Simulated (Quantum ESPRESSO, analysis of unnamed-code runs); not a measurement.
Computed results, one entry a study.

Vibrations at H_C in SiC (F-43m) from displaced atoms (Quantum ESPRESSO). The cell holds 54 atoms: 27 Si, 26 C and 1 H. Its edges and angles: a = 9.292 Å, b = 9.292 Å, c = 9.292 Å, α = 60.0°, β = 60.0°, γ = 60.0°. It derives from SiC. Nearest the centre at fractional (0.417, 0.417, 0.417): H28 at 1.62 Å, Si33 at 1.98 Å, Si45 at 1.99 Å, Si29 at 1.99 Å, Si27 at 2.00 Å, C16 at 3.07 Å, C40 at 3.08 Å, C30 at 3.09 Å. The cell carries charge +1. The calculation used Quantum ESPRESSO plane-wave DFT, PBE, JTH 2.0 PBE potentials; relaxation of all atoms of a defect supercell at fixed charge in a uniform background (and 2 further levels or steps) in Quantum ESPRESSO 7.5 and analysis of the unnamed code runs 0.2.0, with cutoff 544.228 eV, 114 bands, potential files Si: Si.GGA_PBE-JTH.UPF, H: H.GGA_PBE-JTH.UPF, C: C.GGA_PBE-JTH.UPF, valence Si: 4.0, H: 1.0, C: 4.0 e, potential kinds Si: paw, H: paw, C: paw in one of its runs. The atoms displaced is 8 and the highest modes are 1791, 1136, 839, 799 cm⁻¹. The highest mode lies on are H28, share 0.98. It took 49 runs, 18 min in all on 4 MPI ranks of Arm Neoverse V2, shared host (the runs of this entry). The highest mode lies at 1791 cm⁻¹, with a share of 0.98 on H28. In the relaxed cell the nearest neighbours of H28 are Si33 at 1.64 Å, Si45 at 1.64 Å and Si49 at 2.24 Å. The cell carries charge +1 in a uniform background. The program's warnings: negative rho. Limits: harmonic modes at zero temperature, one cell at the zone centre, and PBE's own bond lengths, which move frequencies by a few per cent; hydrogen in a bridge or a short hydrogen bond is strongly anharmonic, and modes on the outer displaced atoms depend on the cut.

[Hosts, paths, dates, database ids (printed as entryN), source tags and the programs' standing remarks are cut or masked in the printed files.]
